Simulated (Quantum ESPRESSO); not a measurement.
# MgS (Niningerite): modes at Γ and the response to a field, part 2 of 5

Which modes does MgS (Niningerite) have at the zone centre?

Quantum ESPRESSO 7.5; DFT PBE, scalar-relativistic, plane waves, GBRV ultrasoft pseudopotentials.

So far. Step 2 (A first look): A gap of 2.8 eV opens on this mesh, so the crystal is taken as an insulator; the start stands at 1.1 GPa. Step 4 (Ground state): The cell stands at 0.026 GPa, close enough for phonons.

## 5. Zone-centre response

At q = 0 one unit cell holds all displacements; symmetry groups them into irreducible representations that are solved one by one. The response to a field gives ε∞ and the Born charges, which polar modes need.

File ph.in:

```
phonons
&inputph
   prefix = 'x'
   outdir = './tmp'
   fildyn = 'g.dyn'
   tr2_ph = 1.0d-18
   epsil = .true.
/
0.000000000000 0.000000000000 0.000000000000
```

On the command line:

```bash
OMP_NUM_THREADS=1 mpirun -n 4 ph.x -nk 4 -in ph.in > ph.out
```

The program printed:

```text
[banners, grids, parts of the stress and lines that vanish by symmetry left out]
[banner, memory and clock lines left out]
Program PHONON v.7.5

     ./tmp/x.save/

     IMPORTANT: XC functional enforced from input :
     Exchange-correlation= PBE
                           (   1   4   3   4   0   0   0)
     Any further DFT definition will be discarded
     Please, verify this is what you really want

     G-vector sticks info

     Reading collected, re-writing distributed wavefunctions in ./tmp/

     Number and degeneracy of irreps per q-point
       N         xq(1)         xq(2)         xq(3)   N irreps
       1   0.000000000   0.000000000   0.000000000       2
        3   3

     Calculation of q =    0.0000000   0.0000000   0.0000000

     phonons

     bravais-lattice index     =            2
     lattice parameter (alat)  =       9.8789  a.u.
     unit-cell volume          =     241.0274 (a.u.)^3
     number of atoms/cell      =            2
     number of atomic types    =            2
     kinetic-energy cut-off    =      55.0000  Ry
     charge density cut-off    =     440.0000  Ry
     convergence threshold     =      1.0E-18
     beta                      =       0.7000
     number of iterations used =            4
     Exchange-correlation= PBE
                           (   1   4   3   4   0   0   0)

     celldm(1)=    9.87891  celldm(2)=    0.00000  celldm(3)=    0.00000
     celldm(4)=    0.00000  celldm(5)=    0.00000  celldm(6)=    0.00000

     crystal axes: (cart. coord. in units of alat)
               a(1) = ( -0.5000  0.0000  0.5000 )
               a(2) = (  0.0000  0.5000  0.5000 )
               a(3) = ( -0.5000  0.5000  0.0000 )

     reciprocal axes: (cart. coord. in units 2 pi/alat)
               b(1) = ( -1.0000 -1.0000  1.0000 )
               b(2) = (  1.0000  1.0000  1.0000 )
               b(3) = ( -1.0000  1.0000 -1.0000 )

     Atoms inside the unit cell:

     Cartesian axes

     site n.  atom      mass           positions (alat units)
        1  Mg     24.3050   tau(    1) = (    0.00000    0.00000    0.00000  )
        2  S      32.0600   tau(    2) = (   -0.50000    0.50000    0.50000  )

     Computing dynamical matrix for
                    q = (   0.0000000   0.0000000   0.0000000 )

     49 Sym.Ops. (with q -> -q+G )

     G cutoff = 1087.7037  (  37461 G-vectors)     FFT grid: ( 48, 48, 48)
     G cutoff =  543.8518  (  13323 G-vectors)  smooth grid: ( 36, 36, 36)
     number of k points=    29
                       cart. coord. in units 2pi/alat
        k(    1) = (   0.0000000   0.0000000   0.0000000), wk =   0.0039062
        k(    2) = (  -0.1250000   0.1250000  -0.1250000), wk =   0.0312500
        k(    3) = (  -0.2500000   0.2500000  -0.2500000), wk =   0.0312500
        [... further k-points left out ...]

     PseudoPot. # 1 for Mg read from file:
     ./pseudo/Mg.upf
     Pseudo is Ultrasoft, Zval = 10.0
     Using radial grid of  821 points,  7 beta functions with:
                l(1) =   0
                l(2) =   0
                l(3) =   0
                l(4) =   1
                l(5) =   1
                l(6) =   2
                l(7) =   2
     Q(r) pseudized with  8 coefficients,  rinner =    1.200   1.200   1.200
                                                       1.200   1.200

     PseudoPot. # 2 for S  read from file:
     ./pseudo/S.upf
     Pseudo is Ultrasoft + core correction, Zval =  6.0
     Using radial grid of  907 points,  6 beta functions with:
                l(1) =   0
                l(2) =   0
                l(3) =   1
                l(4) =   1
                l(5) =   2
                l(6) =   2
     Q(r) pseudized with  8 coefficients,  rinner =    1.300   1.300   1.300
                                                       1.300   1.300

     Mode symmetry, O_h (m-3m)  point group:

     Electric field:
     Dielectric constant
     Born effective charges as d Force / d E

     Atomic displacements:
     There are    2 irreducible representations

     Representation     1      3 modes -  To be done

     Representation     2      3 modes -  To be done

     Alpha used in Ewald sum =   2.8000

     Electric Fields Calculation

      iter #   1   av.it.:   6.2
      thresh= 1.000E-02 alpha_mix =  0.700 |ddv_scf|^2 =  7.220E-08

      iter #   2   av.it.:  13.3
      thresh= 2.687E-05 alpha_mix =  0.700 |ddv_scf|^2 =  8.035E-09

      iter #   3   av.it.:  12.4
      thresh= 8.964E-06 alpha_mix =  0.700 |ddv_scf|^2 =  2.157E-10

      iter #   4   av.it.:  12.8
      thresh= 1.469E-06 alpha_mix =  0.700 |ddv_scf|^2 =  5.262E-13

      iter #   5   av.it.:  13.4
      thresh= 7.254E-08 alpha_mix =  0.700 |ddv_scf|^2 =  6.821E-15

      iter #   6   av.it.:  13.4
      thresh= 8.259E-09 alpha_mix =  0.700 |ddv_scf|^2 =  4.560E-17

      iter #   7   av.it.:  13.8
      thresh= 6.753E-10 alpha_mix =  0.700 |ddv_scf|^2 =  1.516E-18

      iter #   8   av.it.:  13.6
      thresh= 1.231E-10 alpha_mix =  0.700 |ddv_scf|^2 =  1.525E-20

     End of electric fields calculation

          Dielectric constant in cartesian axis

          (       5.462154932      -0.000000000      -0.000000000 )
          (      -0.000000000       5.462154932       0.000000000 )
          (      -0.000000000       0.000000000       5.462154932 )

          Effective charges (d Force / dE) in cartesian axis without acoustic sum rule applied (asr)

           atom    1  Mg    Mean Z*:        2.34669
      Ex  (        2.34669        0.00000        0.00000 )
      Ey  (        0.00000        2.34669       -0.00000 )
      Ez  (        0.00000       -0.00000        2.34669 )
           atom    2  S     Mean Z*:       -2.35464
      Ex  (       -2.35464       -0.00000       -0.00000 )
      Ey  (       -0.00000       -2.35464        0.00000 )
      Ez  (       -0.00000        0.00000       -2.35464 )

          Effective charges Sum: Mean:       -0.00795
             -0.00795       -0.00000        0.00000
             -0.00000       -0.00795       -0.00000
              0.00000       -0.00000       -0.00795

          Effective charges (d Force / dE) in cartesian axis with asr applied:
           atom    1  Mg    Mean Z*:        2.35066
      E*x (        2.35066        0.00000        0.00000 )
      E*y (        0.00000        2.35066       -0.00000 )
      E*z (        0.00000       -0.00000        2.35066 )
           atom    2  S     Mean Z*:       -2.35066
      E*x (       -2.35066       -0.00000       -0.00000 )
      E*y (       -0.00000       -2.35066        0.00000 )
      E*z (       -0.00000        0.00000       -2.35066 )

     Representation #   1 modes #   1   2   3

     Self-consistent Calculation

      iter #   1   av.it.:   6.2
      thresh= 1.000E-02 alpha_mix =  0.700 |ddv_scf|^2 =  9.897E-08

      iter #   2   av.it.:  13.9
      thresh= 3.146E-05 alpha_mix =  0.700 |ddv_scf|^2 =  1.018E-08

      iter #   3   av.it.:  12.9
      thresh= 1.009E-05 alpha_mix =  0.700 |ddv_scf|^2 =  1.859E-10

      iter #   4   av.it.:  13.4
      thresh= 1.364E-06 alpha_mix =  0.700 |ddv_scf|^2 =  3.534E-13

      iter #   5   av.it.:  14.4
      thresh= 5.945E-08 alpha_mix =  0.700 |ddv_scf|^2 =  4.992E-15

      iter #   6   av.it.:  13.4
      thresh= 7.065E-09 alpha_mix =  0.700 |ddv_scf|^2 =  3.639E-17

[...]
End of self-consistent calculation

     Convergence has been achieved

     Representation #   2 modes #   4   5   6

     Self-consistent Calculation

[...]
iter #   2   av.it.:  13.5
      thresh= 1.177E-04 alpha_mix =  0.700 |ddv_scf|^2 =  2.782E-08

      iter #   3   av.it.:  14.5
      thresh= 1.668E-05 alpha_mix =  0.700 |ddv_scf|^2 =  2.318E-09

      iter #   4   av.it.:  14.2
      thresh= 4.815E-06 alpha_mix =  0.700 |ddv_scf|^2 =  9.929E-11

      iter #   5   av.it.:  13.7
      thresh= 9.964E-07 alpha_mix =  0.700 |ddv_scf|^2 =  6.317E-13

      iter #   6   av.it.:  14.2
      thresh= 7.948E-08 alpha_mix =  0.700 |ddv_scf|^2 =  7.700E-16

      iter #   7   av.it.:  12.8
      thresh= 2.775E-09 alpha_mix =  0.700 |ddv_scf|^2 =  7.665E-17

      iter #   8   av.it.:  13.0
      thresh= 8.755E-10 alpha_mix =  0.700 |ddv_scf|^2 =  1.199E-19

     End of self-consistent calculation

     Convergence has been achieved

     Number of q in the star =    1
     List of q in the star:
          1   0.000000000   0.000000000   0.000000000

          Dielectric constant in cartesian axis

          (       5.462154932      -0.000000000      -0.000000000 )
          (      -0.000000000       5.462154932       0.000000000 )
          (      -0.000000000       0.000000000       5.462154932 )

          Effective charges (d Force / dE) in cartesian axis without acoustic sum rule applied (asr)

           atom    1  Mg    Mean Z*:        2.34669
      Ex  (        2.34669        0.00000        0.00000 )
      Ey  (        0.00000        2.34669       -0.00000 )
      Ez  (        0.00000       -0.00000        2.34669 )
           atom    2  S     Mean Z*:       -2.35464
      Ex  (       -2.35464       -0.00000       -0.00000 )
      Ey  (       -0.00000       -2.35464        0.00000 )
      Ez  (       -0.00000        0.00000       -2.35464 )

          Effective charges Sum: Mean:       -0.00795
             -0.00795       -0.00000        0.00000
             -0.00000       -0.00795       -0.00000
              0.00000       -0.00000       -0.00795

          Effective charges (d Force / dE) in cartesian axis with asr applied:
           atom    1  Mg    Mean Z*:        2.35066
      E*x (        2.35066        0.00000        0.00000 )
      E*y (        0.00000        2.35066       -0.00000 )
      E*z (        0.00000       -0.00000        2.35066 )
           atom    2  S     Mean Z*:       -2.35066
      E*x (       -2.35066       -0.00000       -0.00000 )
      E*y (       -0.00000       -2.35066        0.00000 )
      E*z (       -0.00000        0.00000       -2.35066 )

     Diagonalizing the dynamical matrix

     q = (    0.000000000   0.000000000   0.000000000 )

 **************************************************************************
     freq (    1) =      -0.077762 [THz] =      -2.593854 [cm-1]
     freq (    2) =      -0.077762 [THz] =      -2.593854 [cm-1]
     freq (    3) =      -0.077762 [THz] =      -2.593854 [cm-1]
     freq (    4) =       6.746305 [THz] =     225.032526 [cm-1]
     freq (    5) =       6.746305 [THz] =     225.032526 [cm-1]
     freq (    6) =       6.746305 [THz] =     225.032526 [cm-1]
 **************************************************************************

     Mode symmetry, O_h (m-3m)  point group:

     freq (   1-   3) =         -2.6  [cm-1]   --> T_1u G_15  G_4- I
     freq (   4-   6) =        225.0  [cm-1]   --> T_1u G_15  G_4- I
```

Run time: 72 s. Hardware: 4 MPI ranks of Intel Xeon Platinum 8375C at 2.90GHz (Ice Lake), shared host; 4.7 min of CPU time.

Numbers from this step:

- miss of the charge sum rule: 0.007950 e
- largest acoustic frequency at the zone centre before the sum rule: -2.59 cm⁻¹
- highest optical zone-centre mode (no LO-TO term): 225.0 cm⁻¹
- lowest optical zone-centre mode: 225.0 cm⁻¹
- mean high-frequency dielectric constant: 5.462
- largest Born charge in size (third of the trace): 2.355 e

Born charge (rows field, columns displacement), before the sum rule (e), principal values of the symmetric part by kind of site:

| atom | atoms with these values | low | middle | high | mean |
| --- | --- | --- | --- | --- | --- |
| Mg1 | 1 | 2.35 | 2.35 | 2.35 | 2.35 |
| S2 | 1 | -2.35 | -2.35 | -2.35 | -2.35 |

In full for Mg1:

```
2.35 0.00 0.00
0.00 2.35 0.00
0.00 0.00 2.35
```

High-frequency dielectric tensor:

```
5.46 0.00 0.00
0.00 5.46 0.00
0.00 0.00 5.46
```

The acoustic modes at Γ come out as far as 2.6 cm⁻¹ from zero, where they should vanish, a small numerical error; the Born charges miss their sum rule by 0.0079 e, which is good.

## 6. Zone-centre analysis

A rigid shift of the crystal must cost nothing, but grids and finite bases break this; the acoustic sum rule is imposed before the matrix is diagonalised again. With Born charges the intensities follow, and the static dielectric tensor.

File dynmat.in:

```
&input
   fildyn = 'g.dyn'
   asr = 'simple'
   fileig = 'dynmat.eig'
   lperm = .true.
/
```

On the command line:

```bash
dynmat.x -in dynmat.in > dynmat.out
```

The program printed:

```text
[banner, memory and clock lines left out]
Program DYNMAT v.7.5

     Reading Dynamical Matrix from file g.dyn
     ...Force constants read
     ...epsilon and Z* read
     A direction for q was not specified:TO-LO splitting will be absent

     Polarizability (A^3 units)
     multiply by 0.402029 for Clausius-Mossotti correction
        12.682494   -0.000000   -0.000000
        -0.000000   12.682494    0.000000
        -0.000000    0.000000   12.682494

     IR activities are in (D/A)^2/amu units

# mode   [cm-1]    [THz]      IR
    1     -0.00   -0.0000    0.0000
    2      0.00    0.0000    0.0000
    3      0.00    0.0000    0.0000
    4    225.05    6.7468    9.2215
    5    225.05    6.7468    9.2215
    6    225.05    6.7468    9.2215

Electronic dielectric permittivity tensor (relative, adimensional)
         5.462155   -0.000000   -0.000000
        -0.000000    5.462155    0.000000
        -0.000000    0.000000    5.462155

 ... with zone-center polar mode contributions
        16.334742    0.000000    0.000000
         0.000000   16.334742    0.000000
         0.000000    0.000000   16.334742
```

It took 0.56 s on 1 thread.

Numbers from this step:

```
highest optical zone-centre mode (no LO-TO term) : 225.1 cm⁻¹
lowest optical zone-centre mode                  : 225.1 cm⁻¹
mean static dielectric constant                  : 16.33
```

Unit eigenvectors of the mass-weighted matrix after the sum rule; no LO-TO term. Modes at Γ, with each element's share of the kinetic energy:

| mode | frequency (cm⁻¹) | symmetry | Mg % | S % |
| --- | --- | --- | --- | --- |
| 1 | 0.0 | acoustic | 43 | 57 |
| 2 | 0.0 | acoustic | 43 | 57 |
| 3 | 0.0 | acoustic | 43 | 57 |
| 4 | 225.0 | T1u | 57 | 43 |
| 5 | 225.0 | T1u | 57 | 43 |
| 6 | 225.0 | T1u | 57 | 43 |

Displacements in mode 4 (225.0 cm⁻¹), the largest set to 1:
```
Mg1  0.00  0.00  1.00
S2   0.00  0.00 -0.76
```

Degenerate modes summed, no LO-TO term. Infrared lines, with heights relative to the strongest:

| position (cm⁻¹) | lines merged | label | IR intensity, relative |
| --- | --- | --- | --- |
| 225 | 3 | T1u | 100 |

Static dielectric tensor (ions relaxed, fixed cell):

```
16.33  0.00  0.00
 0.00 16.33  0.00
 0.00  0.00 16.33
```

The rule moves no optical mode by more than 0.1 cm⁻¹.

[end of part 2 of 5]

[Host names and launcher messages were left out of these logs when they were recorded.]

[Logs are printed without paths, hosts, clocks, repeated set-up lines and the standing remarks that a program may print on its own settings, such as how far it seeks lower states.]

[Hosts, paths, dates, database ids (printed as entryN), source tags and the programs' standing remarks are cut or masked in the printed files.]
